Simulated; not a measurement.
# RbLiH2O2: complex band structure

Wanted: the relaxed cell of RbLiH2O2, its band edges and its decay constants. It is built by putting Rb for part of the Li in the LiHO structure of space group Aem2, with the volume rescaled by atomic radii. The parent structure comes from the Materials Project.

Program: an electronic-structure code. Level of theory: PBE DFT, plane waves, PAW files, in the first sound run; inputs show where later runs differ. Results are calculated unless marked as measured.

The structure was built from a prototype and need not be the compound's stable phase.

## Step 1: Set-up

The structure is monoclinic, space group C2 (No. 5). Conventional cell: a = 5.680 Å, b = 5.671 Å, c = 4.925 Å, α = 90.00°, β = 90.00°, γ = 90.00°. Li has 4 O at 2.23 to 2.24 Å nearest. Nearest to Rb lie 4 O at 2.23 to 2.24 Å and 4 Li at 2.84 Å and 4 H at 2.88 to 2.91 Å. H has 1 O at 1.11 Å and 2 Li at 2.88 to 2.91 Å and 2 Rb at 2.88 to 2.91 Å and 4 H at 2.93 to 2.94 Å nearest. Nearest to O lie 1 H at 1.11 Å and 2 Li at 2.23 to 2.24 Å and 2 Rb at 2.23 to 2.24 Å. It derives from LiHO. Rb for part of the Li in the LiHO structure of space group Aem2. Farther neighbours and most contacts between anions are not listed.

## Step 2: Relaxing the new crystal

The substituted atoms don't fit the parent's cell, so cell and atoms relax together. A small smearing keeps the run stable in case the gap closes on the way.

input.yaml reads:

```yaml
crystal:
  lattice:
    - [4.9248609309, 0.0, 0.0]
    - [0.0, 2.8400842231, 2.8355902906]
    - [0.0, -2.8400842231, 2.8355902906]
  atoms:
    - { symbol: Li, position: [0.5, 0.44898202, 0.44898202] }
    - { symbol: Rb, position: [0.5, 0.94898202, 0.94898202] }
    - { symbol: H, position: [0.07644816, 0.44215627, 0.94215627] }
    - { symbol: H, position: [0.92355184, 0.94215627, 0.44215627] }
    - { symbol: O, position: [0.30141185, 0.44771872, 0.94771872] }
    - { symbol: O, position: [0.69858815, 0.94771872, 0.44771872] }
kpoints:
  mp_grid: { grid: [4, 6, 6] }
scf:
  occupations: { method: gaussian, width: 0.03 }
hamiltonian:
  xc: pbe
output:
  forces: true
  stress: true
relax:
  f_tol: 0.02
  max_steps: 60
  cell: {}
```

Started as:

```
dft run input.yaml --threads 2 --pin off --max-ram 4096MiB --backend cpu --events-out ev --progress --plain --runs-dir out
```

Numbers of over 12 decimals in the logs are rounded to 6 here.

Output:

```text
Engine: dft, aarch64-unknown-linux-gnu
Pseudopotentials: kind: paw
Pseudopotential: Li, paw, valence charge 3, recommended cutoff 420 eV (normal), Li.paw
Pseudopotential: Rb, paw, valence charge 9, recommended cutoff 420 eV (normal), Rb.paw
Pseudopotential: H, paw, valence charge 1, recommended cutoff 420 eV (normal), H.paw
Pseudopotential: O, paw, valence charge 6, recommended cutoff 420 eV (normal), O.paw
Functional definition: PBE
  parameter kappa = 0.804
  parameter beta = 0.066725
  exchange = pbe_x(kappa = kappa, mu = beta*pi^2/3)
  correlation = pbe_c(beta = beta)
Crystal: 6 atoms, lattice volume = 79.323 Å³
Basis set: ecut = 420 eV, 1557 PW (Γ), exchange–correlation on 72×54×54 points (8 copies of the dense FFT grid, shifted against one another)
Bands: 19, of which v1, the nominal top of the filled ones, is band 13 counted from 1 (12 counted from 0)
Symmetry: 2 space group operations
Space group: C2 (ITA 5), of the structure as read, at distance tolerance 4.3e-5 Å
k-points: 47 of 144 (time reversal used)
Non-local potential: Li, projectors of the file, l = 0: 3, l = 1: 2, l = 2: 1
Non-local potential: Rb, projectors of the file, l = 0: 3, l = 1: 2, l = 2: 2
Non-local potential: H, projectors of the file, l = 0: 2, l = 1: 1
Non-local potential: O, projectors of the file, l = 0: 2, l = 1: 2, l = 2: 1
PAW form: soft (Blöchl's): semilocal exchange-correlation on the pseudo side does not see the compensation charge
PAW one-centre angular grid: Li, 110 points (default); XC on 64 Gauss nodes
PAW one-centre angular grid: Rb, 110 points (default); XC on 64 Gauss nodes
PAW one-centre angular grid: H, 110 points (default); XC on 64 Gauss nodes
PAW one-centre angular grid: O, 110 points (default); XC on 64 Gauss nodes
Initial density: superposition of atomic densities (neutral atoms: chi_scale 0, normalization atom), corrected by the library's trained network
Initial wavefunctions: pseudopotential atomic-orbital guess
Functional: x = pbe(κ = 0.804, μ = 0.219515), c = pbe(β = 0.066725)
SCF iter   1: F=—  HF=-4637.772688 eV  |F-HF|=—  |Δ(HF+E_count)|=         —  Δρ=3.70e-3  dr2=8.16e-3  ethr=1.77e-3  ⟨swp⟩=6.0  Hψ=5285  notcnv=0
preconditioner: auto → Resta (q_TF=auto, 2.265 Å⁻¹)  ε∞=3.0  [insulator: Δε(μ)=2.094 eV  Ē_g=13.764 eV  σ=0.030 eV  W_gap=1.00  n_scr=18 (ndim 8)  ℏωp=19.6 eV  f_vac=0.162  D(μ)=0.00/eV (n_scr^D=0)  ε∞_Penn≈3.0]
SCF iter   2: F=—  HF=-4637.772177 eV  |F-HF|=—  |Δ(HF+E_count)|=   5.11e-4  Δρ=1.78e-3  dr2=2.70e-3  ethr=3.14e-5  ⟨swp⟩=2.7  Hψ=1764  notcnv=0  defer=63
SCF iter   3: F=—  HF=-4637.772099 eV  |F-HF|=—  |Δ(HF+E_count)|=   7.83e-5  Δρ=1.35e-3  dr2=1.25e-3  ethr=1.04e-5  ⟨swp⟩=2.1  Hψ=1556  notcnv=0  defer=63
SCF iter   4: F=—  HF=-4637.771867 eV  |F-HF|=—  |Δ(HF+E_count)|=   2.32e-4  Δρ=2.50e-4  dr2=6.20e-5  ethr=4.82e-6  ⟨swp⟩=2.0  Hψ=1111  notcnv=0  defer=63
SCF iter   5: F=—  HF=-4637.771887 eV  |F-HF|=—  |Δ(HF+E_count)|=   1.98e-5  Δρ=7.82e-5  dr2=7.67e-6  ethr=2.39e-7  ⟨swp⟩=2.3  Hψ=1253  notcnv=0  defer=63
SCF iter   6: F=—  HF=-4637.771891 eV  |F-HF|=—  |Δ(HF+E_count)|=   4.29e-6  Δρ=2.98e-5  dr2=8.10e-7  ethr=2.95e-8  ⟨swp⟩=2.2  Hψ=1201  notcnv=0  defer=63
SCF iter   7: F=-4637.771892 eV  HF=-4637.771892 eV  |F-HF|=4.02e-8  |Δ(HF+E_count)|=   8.14e-7  Δρ=4.61e-6  dr2=1.69e-8  ethr=3.85e-10  ⟨swp⟩=4.0  Hψ=3725  notcnv=0
SCF 1 converged in 7 iterations: F = -4637.771892 eV  dr2 = 1.69e-8
  greatest PAW one-centre occupation: 1.000 electrons in one spin orbital (limit 2), on the Li atom at site 0 (counted from 0), in its partial waves of l = 0
relax step   1: F+E_penalty+E_count = -4637.77189181 eV  Δ(F+E_penalty+E_count) = +0.000e0 eV  max|allowed force component| = 6.724e0 eV/Å  Δτ_max = 0.0000 Å  P = +14.077 GPa  Ω = 79.323 Å³  (7 SCF iters, dr2 threshold 1.00e-7 eV, accepted)
Crystal: 6 atoms, lattice volume = 88.842 Å³
Basis set: ecut = 420 eV, 1693 PW (Γ), exchange–correlation on 72×54×54 points (8 copies of the dense FFT grid, shifted against one another)
Initial density: handed on by an earlier stage of this run
Initial wavefunctions: those handed on with the density
iter 1 solved again at ethr=1.45e-3 eV; its pass at ethr=3.10e-3 eV (dr2=3.76e-1 eV) is discarded
SCF iter   1: F=—  HF=-4639.769498 eV  |F-HF|=—  |Δ(HF+E_count)|=         —  Δρ=3.33e-2  dr2=3.78e-1  ethr=1.45e-3  ⟨swp⟩=1.2  Hψ=6002  notcnv=0
preconditioner: auto → Resta (q_TF=auto, 2.223 Å⁻¹)  ε∞=2.8  [insulator: Δε(μ)=2.863 eV  Ē_g=13.776 eV  σ=0.030 eV  W_gap=1.00  n_scr=18 (ndim 8)  ℏωp=18.5 eV  f_vac=0.225  D(μ)=0.00/eV (n_scr^D=0)  ε∞_Penn≈2.8]
SCF iter   2: F=—  HF=-4639.698570 eV  |F-HF|=—  |Δ(HF+E_count)|=   7.09e-2  Δρ=1.43e-2  dr2=8.03e-2  ethr=1.45e-3  ⟨swp⟩=2.2  Hψ=1383  notcnv=0
SCF iter   3: F=—  HF=-4639.692053 eV  |F-HF|=—  |Δ(HF+E_count)|=   6.52e-3  Δρ=6.11e-3  dr2=1.55e-2  ethr=3.09e-4  ⟨swp⟩=2.1  Hψ=1769  notcnv=0  defer=57
SCF iter   4: F=—  HF=-4639.691170 eV  |F-HF|=—  |Δ(HF+E_count)|=   8.83e-4  Δρ=1.20e-3  dr2=1.23e-3  ethr=5.98e-5  ⟨swp⟩=2.2  Hψ=1360  notcnv=0  defer=57
SCF iter   5: F=—  HF=-4639.691567 eV  |F-HF|=—  |Δ(HF+E_count)|=   3.97e-4  Δρ=2.63e-4  dr2=5.71e-5  ethr=4.72e-6  ⟨swp⟩=2.1  Hψ=1465  notcnv=0  defer=57
SCF iter   6: F=—  HF=-4639.691610 eV  |F-HF|=—  |Δ(HF+E_count)|=   4.27e-5  Δρ=8.26e-5  dr2=4.89e-6  ethr=2.19e-7  ⟨swp⟩=2.3  Hψ=1394  notcnv=0  defer=57
SCF iter   7: F=-4639.691610 eV  HF=-4639.691610 eV  |F-HF|=1.02e-7  |Δ(HF+E_count)|=   3.61e-7  Δρ=1.18e-5  dr2=1.19e-7  ethr=2.31e-9  ⟨swp⟩=5.1  Hψ=3255  notcnv=0
SCF 2 converged in 7 iterations: F = -4639.691610 eV  dr2 = 1.19e-7
relax step   2: F+E_penalty+E_count = -4639.69161030 eV  Δ(F+E_penalty+E_count) = -1.920e0 eV  max|allowed force component| = 2.522e0 eV/Å  Δτ_max = 0.1374 Å  P = +5.346 GPa  Ω = 88.842 Å³  energy of the carried Pulay correction = -1.920e-2 eV  (7 SCF iters, dr2 threshold 6.00e-7 eV, accepted)
Crystal: 6 atoms, lattice volume = 100.623 Å³
Basis set: ecut = 420 eV, 1993 PW (Γ), exchange–correlation on 72×54×54 points (8 copies of the dense FFT grid, shifted against one another)
iter 1 solved again at ethr=6.75e-4 eV; its pass at ethr=3.10e-3 eV (dr2=1.76e-1 eV) is discarded
SCF iter   1: F=—  HF=-4640.022520 eV  |F-HF|=—  |Δ(HF+E_count)|=         —  Δρ=1.97e-2  dr2=1.81e-1  ethr=6.75e-4  ⟨swp⟩=1.3  Hψ=5785  notcnv=0
preconditioner: auto → Resta (q_TF=auto, 2.177 Å⁻¹)  ε∞=2.6  [insulator: Δε(μ)=2.951 eV  Ē_g=13.642 eV  σ=0.030 eV  W_gap=1.00  n_scr=18 (ndim 8)  ℏωp=17.4 eV  f_vac=0.290  D(μ)=0.00/eV (n_scr^D=0)  ε∞_Penn≈2.6  vacuum switching on, ρ_ref=1.3e-2 e/Å³]
[...]
relax step  40: F+E_penalty+E_count = -4641.41445008 eV  Δ(F+E_penalty+E_count) = +1.784e-3 eV  max|allowed force component| = 2.253e-2 eV/Å  Δτ_max = 0.0269 Å  P = -0.031 GPa  Ω = 132.061 Å³  energy of the carried Pulay correction = -6.612e-3 eV  (7 SCF iters, dr2 threshold 6.99e-8 eV, accepted)
relax step  41: F+E_penalty+E_count = -4641.41428328 eV  Δ(F+E_penalty+E_count) = +1.668e-4 eV  max|allowed force component| = 1.441e-2 eV/Å  Δτ_max = 0.0068 Å  P = -0.034 GPa  Ω = 132.441 Å³  energy of the carried Pulay correction = -7.260e-3 eV  (6 SCF iters, dr2 threshold 3.22e-8 eV, accepted)
relax step  42: F+E_penalty+E_count = -4641.41492236 eV  Δ(F+E_penalty+E_count) = -6.391e-4 eV  max|allowed force component| = 5.209e-2 eV/Å  Δτ_max = 0.0130 Å  P = +0.100 GPa  Ω = 132.103 Å³  energy of the carried Pulay correction = -6.580e-3 eV  (6 SCF iters, dr2 threshold 7.77e-9 eV, rejected (line search))
relax step  43: F+E_penalty+E_count = -4641.41495376 eV  Δ(F+E_penalty+E_count) = -6.705e-4 eV  max|allowed force component| = 4.130e-3 eV/Å  Δτ_max = 0.0072 Å  P = -0.014 GPa  Ω = 132.263 Å³  energy of the carried Pulay correction = -6.876e-3 eV  (7 SCF iters, accepted)
relax step  44: F+E_penalty+E_count = -4641.42435105 eV  Δ(F+E_penalty+E_count) = -9.397e-3 eV  max|allowed force component| = 4.594e-3 eV/Å  Δτ_max = 0.0000 Å  P = +0.018 GPa  Ω = 132.263 Å³  stress off target by 9.37e-2 GPa  SCF on the basis re-selected at this cell (its energy is not comparable with the rows above)  (7 SCF iters)
relax step  45: F+E_penalty+E_count = -4641.42530868 eV  Δ(F+E_penalty+E_count) = -9.576e-4 eV  max|allowed force component| = 1.496e-2 eV/Å  Δτ_max = 0.0093 Å  P = +0.014 GPa  Ω = 131.963 Å³  energy of the carried Pulay correction = +3.901e-4 eV  (6 SCF iters, dr2 threshold 2.19e-8 eV, accepted)
relax step  46: F+E_penalty+E_count = -4641.42458563 eV  Δ(F+E_penalty+E_count) = +7.230e-4 eV  max|allowed force component| = 9.393e-2 eV/Å  Δτ_max = 0.0157 Å  P = +0.061 GPa  Ω = 132.991 Å³  energy of the carried Pulay correction = -1.005e-3 eV  (7 SCF iters, dr2 threshold 1.49e-8 eV, accepted)
relax step  47: F+E_penalty+E_count = -4641.42340725 eV  Δ(F+E_penalty+E_count) = +1.178e-3 eV  max|allowed force component| = 5.612e-2 eV/Å  Δτ_max = 0.0209 Å  P = +0.004 GPa  Ω = 133.530 Å³  energy of the carried Pulay correction = -1.935e-3 eV  (6 SCF iters, dr2 threshold 5.51e-7 eV, rejected (line search))
relax step  48: F+E_penalty+E_count = -4641.42437831 eV  Δ(F+E_penalty+E_count) = +2.073e-4 eV  max|allowed force component| = 1.136e-2 eV/Å  Δτ_max = 0.0087 Å  P = -0.004 GPa  Ω = 133.360 Å³  energy of the carried Pulay correction = -1.640e-3 eV  (8 SCF iters, accepted)
relax step  49: F+E_penalty+E_count = -4641.42660084 eV  Δ(F+E_penalty+E_count) = -2.223e-3 eV  max|allowed force component| = 1.157e-2 eV/Å  Δτ_max = 0.0000 Å  P = +0.004 GPa  Ω = 133.360 Å³  stress off target by 6.92e-2 GPa  SCF on the basis re-selected at this cell (its energy is not comparable with the rows above)  (7 SCF iters)
relax step  50: F+E_penalty+E_count = -4641.42557470 eV  Δ(F+E_penalty+E_count) = +1.026e-3 eV  max|allowed force component| = 1.981e-2 eV/Å  Δτ_max = 0.0136 Å  P = -0.019 GPa  Ω = 134.250 Å³  energy of the carried Pulay correction = -1.332e-3 eV  (7 SCF iters, dr2 threshold 1.20e-8 eV, accepted)
iter 1 solved again at ethr=1.35e-7 eV; its pass at ethr=3.10e-3 eV (dr2=3.52e-5 eV) is discarded
SCF iter   1: F=—  HF=-4641.426258 eV  |F-HF|=—  |Δ(HF+E_count)|=         —  Δρ=9.73e-5  dr2=9.02e-7  ethr=1.35e-7  ⟨swp⟩=4.6  Hψ=8399  notcnv=0
preconditioner: auto → Resta (q_TF=auto, 2.075 Å⁻¹)  ε∞=2.3  [insulator: Δε(μ)=2.983 eV  Ē_g=13.125 eV  σ=0.030 eV  W_gap=1.00  n_scr=20 (ndim 8)  ℏωp=15.0 eV  f_vac=0.372  D(μ)=0.00/eV (n_scr^D=0)  ε∞_Penn≈2.3]
SCF iter   2: F=—  HF=-4641.426845 eV  |F-HF|=—  |Δ(HF+E_count)|=   5.87e-4  Δρ=4.88e-5  dr2=1.94e-7  ethr=3.47e-9  ⟨swp⟩=2.8  Hψ=1852  notcnv=0
SCF iter   3: F=—  HF=-4641.427131 eV  |F-HF|=—  |Δ(HF+E_count)|=   2.86e-4  Δρ=9.73e-6  dr2=7.37e-8  ethr=7.47e-10  ⟨swp⟩=3.3  Hψ=2013  notcnv=0
SCF iter   4: F=—  HF=-4641.427133 eV  |F-HF|=—  |Δ(HF+E_count)|=   2.52e-6  Δρ=3.55e-6  dr2=6.48e-9  ethr=2.84e-10  ⟨swp⟩=2.0  Hψ=1399  notcnv=0
SCF iter   5: F=—  HF=-4641.427134 eV  |F-HF|=—  |Δ(HF+E_count)|=   9.86e-7  Δρ=9.69e-7  dr2=1.09e-9  ethr=2.49e-11  ⟨swp⟩=2.0  Hψ=1312  notcnv=0
SCF iter   6: F=—  HF=-4641.427134 eV  |F-HF|=—  |Δ(HF+E_count)|=   4.69e-8  Δρ=2.20e-7  dr2=1.06e-10  ethr=4.19e-12  ⟨swp⟩=2.0  Hψ=1301  notcnv=0
SCF iter   7: F=-4641.427134 eV  HF=-4641.427134 eV  |F-HF|=5.46e-12  |Δ(HF+E_count)|=  6.47e-10  Δρ=4.40e-8  dr2=5.91e-12  ethr=1.00e-12  ⟨swp⟩=5.0  Hψ=3103  notcnv=0
SCF 51 converged in 7 iterations: F = -4641.427134 eV  dr2 = 5.91e-12
relax step  51: F+E_penalty+E_count = -4641.42713406 eV  Δ(F+E_penalty+E_count) = -1.559e-3 eV  max|allowed force component| = 1.982e-2 eV/Å  Δτ_max = 0.0000 Å  P = -0.014 GPa  Ω = 134.250 Å³  stress off target by 3.20e-2 GPa  SCF on the basis re-selected at this cell (its energy is not comparable with the rows above)  (7 SCF iters)
basis re-selected at this cell: Δ(F+E_penalty+E_count) = -1.559e-3 eV, ΔP = +0.005 GPa vs the last step (what re-selecting the basis moved, of the pressure what is left beyond the Pulay correction that the steps carried, after the strain that the cell walked since its last selection, with what the two solves' SCF thresholds leave and, on support functions, any second-order correction that the steps lacked; it is no m [...]
SCF converged after 7 iterations
Free energy (F): -4641.427134 eV
Harris-Foulkes:  -4641.427134 eV  (|F-HF|=5.46e-12)
Internal energy: -4641.427134 eV  (E = F + TS)
E sigma→0 (E₀):  -4641.427134 eV
Fermi energy:    0.564235 eV
--- Per-component energies (eV) ---
  E_band       = -296.917027
  E_kinetic    = 594.296489
  E_local      = -2175.962904  (includes V_loc(G=0)·N_el)
  E_nonlocal   = 239.892360
  E_hartree    = 765.493506
  E_xc         = -307.852437
  E_vxc        = -363.297682  (∫ρ·V_xc dr)
  E_paw        = -2956.660127  (= ΣΔE_a)
  E_vpaw       = -122.834650  (= ΣTr[D̂ρ^β])
  E_aug_tail   = 0.002444  (compensation charges beyond the density's cutoff)
  E_ewald      = -800.636465
  E_smearing   = -0.000000  (= −TS)
  E_closure    = -0.000000  (closes the sum)
  Σ components = -4641.427134   (vs F -4641.427134, Δ=0.00e0)
--- Forces (eV/Å), atoms counted from 1 ---
  atom   1  Li    -0.00000000     0.00000000     0.00752628
  atom   2  Rb     0.00000000     0.00000000    -0.01982247
  atom   3  H      0.00346059     0.00426134     0.00785768
  atom   4  H     -0.00346059    -0.00426134     0.00785768
  atom   5  O      0.00110347     0.00137296    -0.00170962
  atom   6  O     -0.00110347    -0.00137296    -0.00170962
  max |Σ_I F_I| component: 6.92e-8 eV/Å
--- Stress (GPa, compression-positive) ---
       -0.008739       0.000946       0.000000
        0.000929      -0.001913      -0.000000
        0.000000      -0.000000      -0.031964
  P = ⅓ Tr σ = -0.0142 GPa (-0.142 kbar)
--- Relaxed structure (45 steps of the walk, 43 accepted, 6 SCFs on fresh bases) ---
  F+E_penalty+E_count = -4641.42713406 eV   max|allowed force component| = 1.982e-2 eV/Å   (the final SCF, on the basis selected at the relaxed cell)
  cell:  # Å, volume = 134.2503 Å³
    - [5.271642, 0.687428, 0.0]
    - [0.396428, 3.585719, 3.603046]
    - [-0.396428, -3.585719, 3.603046]
  atoms:
    - { symbol: Li, position: [0.5, 0.558492, 0.558492] }
    - { symbol: Rb, position: [0.5, 0.991055, 0.991055] }
    - { symbol: H, position: [0.118228, 0.525475, 0.780949] }
    - { symbol: H, position: [0.881772, 0.780949, 0.525475] }
    - { symbol: O, position: [0.303290, 0.520842, 0.800900] }
    - { symbol: O, position: [0.696710, 0.800900, 0.520842] }
```

It took 3.1 min on 2 threads of Arm Neoverse V2, shared host; peak memory 0.42 GiB.

Step by step (22 of 51):

```tsv
step	energy less that of the first step (eV)	largest force component (eV/Å)	pressure (GPa)	volume (Å³)
1	0.0000	6.7244	14.08	79.32
3	-2.2248	1.9604	3.53	100.62
6	-2.4131	0.3876	-0.33	98.20
8	-2.6989	0.7624	-1.15	91.38
11	-3.1500	0.4340	1.53	89.25
13	-3.2170	0.4451	-0.41	95.34
15	-3.2335	0.1422	-0.18	99.94
18	-3.2403	0.0643	-0.09	99.31
20	-3.2408	0.0213	0.06	99.49
22*	-3.4286	0.0225	2.12	99.62
25	-3.5125	0.1159	-0.20	117.85
27	-3.5158	0.0441	-0.01	117.58
30*	-3.6053	0.0090	0.54	117.56
32	-3.5999	0.0450	0.06	130.43
34	-3.6082	0.0082	0.00	128.57
37	-3.6087	0.0007	0.00	128.41
39	-3.6443	0.0156	0.05	129.80
41	-3.6424	0.0144	-0.03	132.44
44*	-3.6525	0.0046	0.02	132.26
46	-3.6527	0.0939	0.06	132.99
49*	-3.6547	0.0116	0.00	133.36
51*	-3.6552	0.0198	-0.01	134.25
```

Relaxation steps marked * repeat the geometry before them on a plane-wave basis chosen anew for their cell, so energy and pressure can jump there. Other such steps can lie between the rows shown. Relaxation steps 42, 47 were tried and not accepted.

Forces are held to the 2 operations that the run works with; a distortion that breaks them can't arise in this run.

```tsv
cell as run	before	after	change
a (Å)	4.925	5.316	+7.9 %
b (Å)	4.013	5.099	+27.0 %
c (Å)	4.013	5.099	+27.0 %
α (°)	90.09	90.07	-0.0 %
β (°)	90.00	99.67	+10.7 %
γ (°)	90.00	80.33	-10.7 %
volume (Å³/atom)	13.22	22.38	+69.2 %
```

The atoms that moved most (Å, as changes of fractional coordinates times the final cell):

```tsv
atom	dx	dy	dz	length
H3	0.317	0.906	-0.281	1.000
H4	-0.317	-0.906	-0.281	1.000
O6	-0.097	-0.790	-0.266	0.839
O5	0.097	0.790	-0.266	0.839
Li1	0.000	0.000	0.789	0.789
Rb2	0.000	0.000	0.303	0.303
```

Final coordinates:

```xyz
6
Lattice="5.2716 0.6874 0.0000 0.3964 3.5857 3.6030 -0.3964 -3.5857 3.6030" Properties=species:S:1:pos:R:3 pbc="T T T"
Li    2.6358    0.3437    4.0245
Rb    2.6358    0.3437    7.1416
H     0.5220   -0.8348    4.7071
H     4.7497    1.5222    4.7071
O     1.4878   -0.7957    4.7623
O     3.7838    1.4831    4.7623
```

This step gave:

```
free energy  : -4641.4271 eV
Fermi energy : 0.5642 eV
pressure     : -0.01421 GPa
```

The largest force component on a free atom ends at 0.020 eV/Å.

(Part 1 of 3 ends here.)

[Logs are printed without paths, hosts, clocks, repeated set-up lines and the standing remarks that a program may print on its own settings, such as how far it seeks lower states.]

[Hosts, paths, dates, database ids (printed as entryN), source tags and the programs' standing remarks are cut or masked in the printed files.]
